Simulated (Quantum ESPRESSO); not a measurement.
# NbN(001), 4 layers against a metal electrode, stepped through the charge of the slab, part 2 of 4

Aim: how the results for NbN(001), 4 layers against a metal electrode change with the charge of the slab.

Quantum ESPRESSO 7.5; plane-wave DFT, PBE, GBRV ultrasoft pseudopotentials.

So far. Step 2 (Variable-cell relaxation of the reference):  The last row is no step: it is a fresh SCF in the final cell with a new plane-wave basis, +0 meV from the row before.

### Step 3. Relaxing the ions of the reference

What the set-up leaves free in this member is relaxed.

System of this step: NbN(001), 4 layers. The cell holds 8 atoms: 4 Nb and 4 N. Its edges and angles: a = 3.123 Å, b = 3.123 Å, c = 21.647 Å, α = 90.0°, β = 90.0°, γ = 90.0°. It derives from NbN. Vacuum lies along c.

ref.relax.in

```
&control
  prefix = 'ref.relax'
  outdir = './out'
  pseudo_dir = './pseudo'
  nstep = 40
  forc_conv_thr = 0.001
  calculation = 'relax'
/
&system
  ibrav = 0
  nat = 8
  ntyp = 2
  ecutwfc = 40
  ecutrho = 200
  occupations = 'smearing'
  smearing = 'mv'
  degauss = 0.02
/
&electrons
  conv_thr = 1e-08
  mixing_beta = 0.4
  electron_maxstep = 120
  mixing_mode = 'local-TF'
/
&ions
/
ATOMIC_SPECIES
  Nb  92.9064  nb_pbe_v1.uspp.F.UPF
  N   14.0070  n_pbe_v1.2.uspp.F.UPF
CELL_PARAMETERS angstrom
  3.12287028000000 0.00000000000000 0.00000000000000
  0.00000000000000 3.12287028000000 0.00000000000000
  0.00000000000000 0.00000000000000 21.64719315848416
ATOMIC_POSITIONS crystal
  Nb  0.000000000000 0.000000000000 0.346740638003
  N   0.500000000000 0.500000000000 0.346740638003
  Nb  0.500000000000 0.500000000000 0.448913546001
  N   0.000000000000 0.000000000000 0.448913546001
  Nb  0.000000000000 0.000000000000 0.551086453999
  N   0.500000000000 0.500000000000 0.551086453999
  Nb  0.500000000000 0.500000000000 0.653259361997
  N   0.000000000000 0.000000000000 0.653259361997
K_POINTS automatic
  10 10 1 0 0 0
```

The run is started by

```console
OMP_NUM_THREADS=1 mpirun -n 4 pw.x -nk 4 -in ref.relax.in > ref.relax.out
```

What it wrote:

```text
[banner, memory and clock lines left out]
Program PWSCF v.7.5 starts

          URL

     Message from routine setup:
     using ibrav=0 with symmetry is DISCOURAGED, use correct ibrav instead

     G-vector sticks info

     bravais-lattice index     =            0
     lattice parameter (alat)  =       5.9014  a.u.
     unit-cell volume          =    1424.6431 (a.u.)^3
     number of atoms/cell      =            8
     number of atomic types    =            2
     number of electrons       =        72.00
     number of Kohn-Sham states=           43
     kinetic-energy cutoff     =      40.0000  Ry
     charge density cutoff     =     200.0000  Ry
     scf convergence threshold =      1.0E-08
     mixing beta               =       0.4000
     number of iterations used =            8  local-TF  mixing
     energy convergence thresh.=      1.0E-04
     force convergence thresh. =      1.0E-03
     Exchange-correlation= SLA  PW   PBE  PBE
                           (   1   4   3   4   0   0   0)
     nstep                     =           40

     celldm(1)=   5.901370  celldm(2)=   0.000000  celldm(3)=   0.000000
     celldm(4)=   0.000000  celldm(5)=   0.000000  celldm(6)=   0.000000

     crystal axes: (cart. coord. in units of alat)
               a(1) = (   1.000000   0.000000   0.000000 )
               a(2) = (   0.000000   1.000000   0.000000 )
               a(3) = (   0.000000   0.000000   6.931826 )

     reciprocal axes: (cart. coord. in units 2 pi/alat)
               b(1) = (  1.000000  0.000000  0.000000 )
               b(2) = (  0.000000  1.000000  0.000000 )
               b(3) = (  0.000000  0.000000  0.144262 )

     PseudoPot. # 1 for Nb read from file:
     ./pseudo/nb_pbe_v1.uspp.F.UPF
     Pseudo is Ultrasoft + core correction, Zval = 13.0
     Generated by new atomic code, or converted to UPF format
     Using radial grid of  887 points,  6 beta functions with:
                l(1) =   0
                l(2) =   0
                l(3) =   1
                l(4) =   1
                l(5) =   2
                l(6) =   2
     Q(r) pseudized with  6 coefficients,  rinner =    1.000   1.000   1.000
                                                       1.000   1.000

     PseudoPot. # 2 for N  read from file:
     ./pseudo/n_pbe_v1.2.uspp.F.UPF
     Pseudo is Ultrasoft + core correction, Zval =  5.0
     Generated by new atomic code, or converted to UPF format
     Using radial grid of  729 points,  4 beta functions with:
                l(1) =   0
                l(2) =   0
                l(3) =   1
                l(4) =   1
     Q(r) pseudized with  8 coefficients,  rinner =    0.900   0.900   0.900

     atomic species   valence    mass     pseudopotential
     Nb               13.00    92.90640     Nb( 1.00)
     N                 5.00    14.00700     N ( 1.00)

     16 Sym. Ops., with inversion, found ( 8 have fractional translation)

   Cartesian axes

     site n.     atom                  positions (alat units)
         1        Nb     tau(   1) = (   0.0000000   0.0000000   2.4035457  )
         2        N      tau(   2) = (   0.5000000   0.5000000   2.4035457  )
         3        Nb     tau(   3) = (   0.5000000   0.5000000   3.1117906  )
         4        N      tau(   4) = (   0.0000000   0.0000000   3.1117906  )
         5        Nb     tau(   5) = (   0.0000000   0.0000000   3.8200354  )
         6        N      tau(   6) = (   0.5000000   0.5000000   3.8200354  )
         7        Nb     tau(   7) = (   0.5000000   0.5000000   4.5282802  )
         8        N      tau(   8) = (   0.0000000   0.0000000   4.5282802  )

     number of k points=    21  Marzari-Vanderbilt smearing, width (Ry)=  0.0200
                       cart. coord. in units 2pi/alat
        k(    1) = (   0.0000000   0.0000000   0.0000000), wk =   0.0200000
        k(    2) = (   0.0000000   0.1000000   0.0000000), wk =   0.0800000
        k(    3) = (   0.0000000   0.2000000   0.0000000), wk =   0.0800000
        k(    4) = (   0.0000000   0.3000000   0.0000000), wk =   0.0800000
        k(    5) = (   0.0000000   0.4000000   0.0000000), wk =   0.0800000
        k(    6) = (   0.0000000  -0.5000000   0.0000000), wk =   0.0400000
        k(    7) = (   0.1000000   0.1000000   0.0000000), wk =   0.0800000
        k(    8) = (   0.1000000   0.2000000   0.0000000), wk =   0.1600000
        k(    9) = (   0.1000000   0.3000000   0.0000000), wk =   0.1600000
        k(   10) = (   0.1000000   0.4000000   0.0000000), wk =   0.1600000
        k(   11) = (   0.1000000  -0.5000000   0.0000000), wk =   0.0800000
        k(   12) = (   0.2000000   0.2000000   0.0000000), wk =   0.0800000
        k(   13) = (   0.2000000   0.3000000   0.0000000), wk =   0.1600000
        k(   14) = (   0.2000000   0.4000000   0.0000000), wk =   0.1600000
        k(   15) = (   0.2000000  -0.5000000   0.0000000), wk =   0.0800000
        k(   16) = (   0.3000000   0.3000000   0.0000000), wk =   0.0800000
        k(   17) = (   0.3000000   0.4000000   0.0000000), wk =   0.1600000
        k(   18) = (   0.3000000  -0.5000000   0.0000000), wk =   0.0800000
        k(   19) = (   0.4000000   0.4000000   0.0000000), wk =   0.0800000
        k(   20) = (   0.4000000  -0.5000000   0.0000000), wk =   0.0800000
        k(   21) = (  -0.5000000  -0.5000000   0.0000000), wk =   0.0200000

     Dense  grid:    68089 G-vectors     FFT dimensions: (  30,  30, 192)

     Smooth grid:    48689 G-vectors     FFT dimensions: (  24,  24, 180)

     Check: negative core charge=   -0.000001

     Initial potential from superposition of free atoms

     starting charge      71.9890, renormalised to      72.0000

     negative rho (up, down):  3.014E-03 0.000E+00
     Starting wfcs are   68 randomized atomic wfcs

     per-process dynamical memory:    84.3 Mb

     Self-consistent Calculation

     iteration #  1     ecut=    40.00 Ry     beta= 0.40
     Davidson diagonalization with overlap
     ethr =  1.00E-02,  avg # of iterations =  2.0

     negative rho (up, down):  8.638E-04 0.000E+00

     total energy              =    -552.70761739 Ry
     estimated scf accuracy    <       5.23122037 Ry

     iteration #  2     ecut=    40.00 Ry     beta= 0.40
     Davidson diagonalization with overlap
     ethr =  7.27E-03,  avg # of iterations =  1.5

     negative rho (up, down):  1.377E-04 0.000E+00

     total energy              =    -552.44324274 Ry
     estimated scf accuracy    <       1.48562853 Ry

     iteration #  3     ecut=    40.00 Ry     beta= 0.40
     Davidson diagonalization with overlap
     ethr =  2.06E-03,  avg # of iterations =  3.1
[...]
Davidson diagonalization with overlap
     ethr =  8.46E-09,  avg # of iterations =  2.0

     negative rho (up, down):  3.497E-03 0.000E+00

     total energy              =    -552.79431899 Ry
     estimated scf accuracy    <       0.00000465 Ry

     iteration #  7     ecut=    40.00 Ry     beta= 0.40
     Davidson diagonalization with overlap
     ethr =  6.46E-09,  avg # of iterations =  4.2

     negative rho (up, down):  3.499E-03 0.000E+00

     total energy              =    -552.79431941 Ry
     estimated scf accuracy    <       0.00000017 Ry

     iteration #  8     ecut=    40.00 Ry     beta= 0.40
     Davidson diagonalization with overlap
     ethr =  2.31E-10,  avg # of iterations =  4.3

     negative rho (up, down):  3.521E-03 0.000E+00

     total energy              =    -552.79431936 Ry
     estimated scf accuracy    <       0.00000037 Ry

     iteration #  9     ecut=    40.00 Ry     beta= 0.40
     Davidson diagonalization with overlap
     ethr =  2.31E-10,  avg # of iterations =  3.8

     negative rho (up, down):  3.529E-03 0.000E+00

     total energy              =    -552.79431937 Ry
     estimated scf accuracy    <       0.00000005 Ry

     iteration # 10     ecut=    40.00 Ry     beta= 0.40
     Davidson diagonalization with overlap
     ethr =  7.59E-11,  avg # of iterations =  4.9

     negative rho (up, down):  3.557E-03 0.000E+00

     total energy              =    -552.79431935 Ry
     estimated scf accuracy    <       0.00000007 Ry

     iteration # 11     ecut=    40.00 Ry     beta= 0.40
     Davidson diagonalization with overlap
     ethr =  7.59E-11,  avg # of iterations =  3.4

     negative rho (up, down):  3.565E-03 0.000E+00

     total energy              =    -552.79431936 Ry
     estimated scf accuracy    <          5.9E-09 Ry

     iteration # 12     ecut=    40.00 Ry     beta= 0.40
     Davidson diagonalization with overlap
     ethr =  8.24E-12,  avg # of iterations =  5.3

     negative rho (up, down):  3.579E-03 0.000E+00

     total energy              =    -552.79431935 Ry
     estimated scf accuracy    <       0.00000003 Ry

     iteration # 13     ecut=    40.00 Ry     beta= 0.40
     Davidson diagonalization with overlap
     ethr =  8.24E-12,  avg # of iterations =  3.3

     negative rho (up, down):  3.581E-03 0.000E+00

     total energy              =    -552.79431935 Ry
     estimated scf accuracy    <          6.8E-09 Ry

     iteration # 14     ecut=    40.00 Ry     beta= 0.40
     Davidson diagonalization with overlap
     ethr =  8.24E-12,  avg # of iterations =  1.0

     negative rho (up, down):  3.582E-03 0.000E+00

     total energy              =    -552.79431935 Ry
     estimated scf accuracy    <       0.00000001 Ry

     iteration # 15     ecut=    40.00 Ry     beta= 0.40
     Davidson diagonalization with overlap
     ethr =  8.24E-12,  avg # of iterations =  4.6

     negative rho (up, down):  3.582E-03 0.000E+00

     total energy              =    -552.79431935 Ry
     estimated scf accuracy    <          4.6E-10 Ry

     iteration # 16     ecut=    40.00 Ry     beta= 0.40
     Davidson diagonalization with overlap
     ethr =  6.37E-13,  avg # of iterations =  4.4

     negative rho (up, down):  3.583E-03 0.000E+00

     End of self-consistent calculation

          k = 0.0000 0.0000 0.0000 (  6063 PWs)   bands (ev):

   -49.8464 -49.8225 -49.6884 -49.6653 -26.2561 -26.1459 -25.8495 -25.8495
   -25.7914 -25.7914 -25.7457 -25.5411 -25.5278 -25.5278 -25.4942 -25.4942
   -10.6617 -10.1590  -9.3680  -9.3012  -0.5629   0.8813   1.7246   1.8358
     1.8392   2.0711   2.0711   2.2060   2.6565   2.6565   3.4999   3.4999
     3.5335   3.5335   3.9470   4.5348   5.0266   5.0266   6.2898   6.3346
     6.3346   6.4577   6.7450

          k = 0.0000 0.1000 0.0000 (  6050 PWs)   bands (ev):

   -49.8380 -49.8152 -49.6877 -49.6657 -26.2444 -26.1668 -25.9307 -25.8923
   -25.8351 -25.7792 -25.6584 -25.6088 -25.5434 -25.5272 -25.4959 -25.4958
   -10.5312 -10.0458  -9.2497  -9.1868  -0.5800   0.5998   1.2372   1.5717
     1.7039   1.7402   1.7754   2.1544   2.1621   2.4937   3.0233   3.0641
     3.3773   3.6018   4.5761   5.0298   5.0671   5.0946   6.1307   6.2470
     6.6098   7.2961   7.3377

          k = 0.0000 0.2000 0.0000 (  6048 PWs)   bands (ev):

   -49.8149 -49.7953 -49.6866 -49.6680 -26.2421 -26.2214 -26.1215 -25.9992
   -25.7951 -25.7456 -25.6851 -25.6755 -25.5863 -25.5272 -25.5022 -25.4953
   -10.1762  -9.7436  -8.9277  -8.8760  -0.6574  -0.2727   0.5789   0.7335
     0.9540   1.1099   1.2392   1.4122   1.7117   2.0010   2.1340   2.1755
     4.1138   4.4116   5.2141   5.3469   5.5998   5.9366   6.1663   6.4463
     6.9584   8.1298   8.2330

          k = 0.0000 0.3000 0.0000 (  6078 PWs)   bands (ev):

   -49.7820 -49.7676 -49.6883 -49.6750 -26.3605 -26.3094 -26.2225 -26.1389
   -25.7726 -25.7382 -25.7119 -25.6992 -25.5674 -25.5323 -25.5261 -25.5170
    -9.6972  -9.3586  -8.4972  -8.4621  -1.2149  -0.9884  -0.2874   0.0154
     0.2532   0.3188   0.4169   0.8165   1.3405   1.3729   1.5151   1.7020
     5.2326   5.5902   5.7461   5.7862   6.4544   6.8027   6.8052   6.9895
     7.4607   8.4136   8.4479

          k = 0.0000 0.4000 0.0000 (  6062 PWs)   bands (ev):

   -49.7461 -49.7383 -49.6965 -49.6898 -26.4626 -26.4442 -26.2749 -26.2583
   -25.7777 -25.7063 -25.6779 -25.6536 -25.5728 -25.5710 -25.5458 -25.5415
    -9.2441  -9.0511  -8.1103  -8.0936  -1.8733  -1.6536  -0.7938  -0.6790
    -0.2040  -0.1290   0.0056   0.3894   0.8239   0.8415   1.3847   1.4794
     6.0163   6.3744   6.6568   6.9749   7.1038   7.2612   7.6625   7.7754
     7.9627   8.0111   8.1821

          k = 0.0000-0.5000 0.0000 (  6064 PWs)   bands (ev):

   -49.7145 -49.7145 -49.7128 -49.7128 -26.4977 -26.4977 -26.3058 -26.3058
   -25.7296 -25.7296 -25.6377 -25.6377 -25.5869 -25.5869 -25.5587 -25.5587
    -8.9922  -8.9922  -7.9459  -7.9459  -2.0348  -2.0348  -0.9866  -0.9866
    -0.3398  -0.3398   0.1015   0.1015   0.6517   0.6517   1.3651   1.3651
     6.6513   6.6513   7.0604   7.0604   7.7484   7.7484   7.7842   7.7842
     7.9139   7.9140   8.2246

          k = 0.1000 0.1000 0.0000 (  6053 PWs)   bands (ev):

   -49.8299 -49.8082 -49.6867 -49.6659 -26.2325 -26.1790 -25.9619 -25.8990
   -25.8662 -25.8377 -25.6232 -25.6096 -25.5625 -25.5609 -25.5248 -25.4805
   -10.4152  -9.9480  -9.1451  -9.0858  -0.5929   0.3871   1.0370   1.1817
     1.3179   1.5891   1.7646   1.7882   2.1597   2.2829   2.3298   2.5331
     3.8510   4.1856   4.7106   5.1139   5.4209   5.5582   6.1506   6.3178
     6.6733   7.4654   7.5406

          k = 0.1000 0.2000 0.0000 (  6072 PWs)   bands (ev):

   -49.8074 -49.7888 -49.6852 -49.6676 -26.2356 -26.2086 -26.1113 -25.9979
   -25.8522 -25.8332 -25.6769 -25.6741 -25.5752 -25.5557 -25.5397 -25.4866
   -10.1031  -9.6917  -8.8644  -8.8155  -0.6789  -0.3534   0.2410   0.6722
     0.8133   1.0176   1.3146   1.3171   1.6942   1.7966   1.9527   2.1387
     4.2737   4.8615   4.9228   5.7662   5.9663   6.0950   6.3051   6.6945
     7.1984   7.9773   8.2991

          k = 0.1000 0.3000 0.0000 (  6065 PWs)   bands (ev):

   -49.7754 -49.7617 -49.6863 -49.6736 -26.3429 -26.2885 -26.2111 -26.1315
   -25.8139 -25.8022 -25.7554 -25.6884 -25.5809 -25.5614 -25.5375 -25.5221
    -9.6918  -9.3767  -8.4999  -8.4663  -1.1470  -1.0647  -0.3557   0.0571
     0.2426   0.3529   0.6605   0.7965   1.3333   1.3700   1.6574   1.8039
     4.5489   5.6027   5.8201   6.1631   6.6809   6.9713   7.0278   7.3505
     7.5983   7.8087   8.0284

          k = 0.1000 0.4000 0.0000 (  6066 PWs)   bands (ev):

   -49.7409 -49.7334 -49.6936 -49.6872 -26.4414 -26.4215 -26.2624 -26.2463
   -25.7891 -25.7667 -25.7185 -25.6734 -25.5907 -25.5853 -25.5755 -25.5473
    -9.3140  -9.1392  -8.1847  -8.1682  -1.6825  -1.5916  -0.6600  -0.5178
    -0.1348   0.0649   0.1333   0.4576   0.8956   0.9322   1.5157   1.5948
     5.0540   5.9708   6.7024   6.9979   7.2850   7.3433   7.5833   7.6029
     8.0766   8.0880   8.3839

          k = 0.1000-0.5000 0.0000 (  6070 PWs)   bands (ev):

   -49.7105 -49.7105 -49.7090 -49.7090 -2
[key lines of the parts left out:]
the Fermi energy is     6.3389 ev
convergence has been achieved in  15 iterations
```

The job ended after 7.6 min (4 MPI ranks of Intel Xeon Platinum 8488C (Sapphire Rapids), shared host; peak memory 0.66 GiB; 31 min of CPU time).

Step by step:

```csv
step,energy less that of the first step (eV),largest force (eV/Å)
1,0.0000,2.4265
2,-0.3468,1.8325
3,-0.5961,0.8888
4,-0.6973,1.0248
5,-0.7381,0.7021
6,-0.7676,0.4331
7,-0.7894,0.1365
8,-0.7915,0.1105
9,-0.7928,0.1066
10,-0.7940,0.0881
11,-0.7946,0.0423
12,-0.7949,0.0347
13,-0.7950,0.0199
```

The atoms that moved most (Å):

```csv
atom,dx,dy,dz,length
N2,0.000,0.000,-0.179,0.179
N8,0.000,0.000,0.179,0.179
Nb1,0.000,0.000,0.133,0.133
Nb7,0.000,0.000,-0.133,0.133
Nb5,0.000,0.000,0.115,0.115
Nb3,0.000,0.000,-0.115,0.115
N6,0.000,0.000,-0.040,0.040
N4,0.000,0.000,0.040,0.040
```

The relaxed structure:

```cif
data_structure
_symmetry_space_group_name_H-M 'P 1'
_symmetry_Int_Tables_number 1
_cell_length_a 3.1229
_cell_length_b 3.1229
_cell_length_c 21.6472
_cell_angle_alpha 90.000
_cell_angle_beta 90.000
_cell_angle_gamma 90.000
_cell_volume 211.11
loop_
_atom_site_label
_atom_site_type_symbol
_atom_site_fract_x
_atom_site_fract_y
_atom_site_fract_z
_atom_site_occupancy
Nb1 Nb 0.00000 0.00000 0.35290 1
N2 N 0.50000 0.50000 0.33845 1
Nb3 Nb 0.50000 0.50000 0.44359 1
N4 N 0.00000 0.00000 0.45075 1
Nb5 Nb 0.00000 0.00000 0.55641 1
N6 N 0.50000 0.50000 0.54925 1
Nb7 Nb 0.50000 0.50000 0.64710 1
N8 N 0.00000 0.00000 0.66155 1
```

The relaxation lowers the energy by 99 meV an atom.

Read from the output:

- free energy: -7521.1521 eV
- Fermi energy: 6.337 eV

(Continued in part 3 of 4.)

[Logs are printed without paths, hosts, clocks, repeated set-up lines and the standing remarks that a program may print on its own settings, such as how far it seeks lower states.]

[Hosts, paths, dates, database ids (printed as entryN), source tags and the programs' standing remarks are cut or masked in the printed files.]

[Maps of the electrostatic potential energy from the unnamed code leave out the sawtooth potential of an applied field or a dipole correction, so their vacuum need not be flat; planar profiles and work functions include it.]
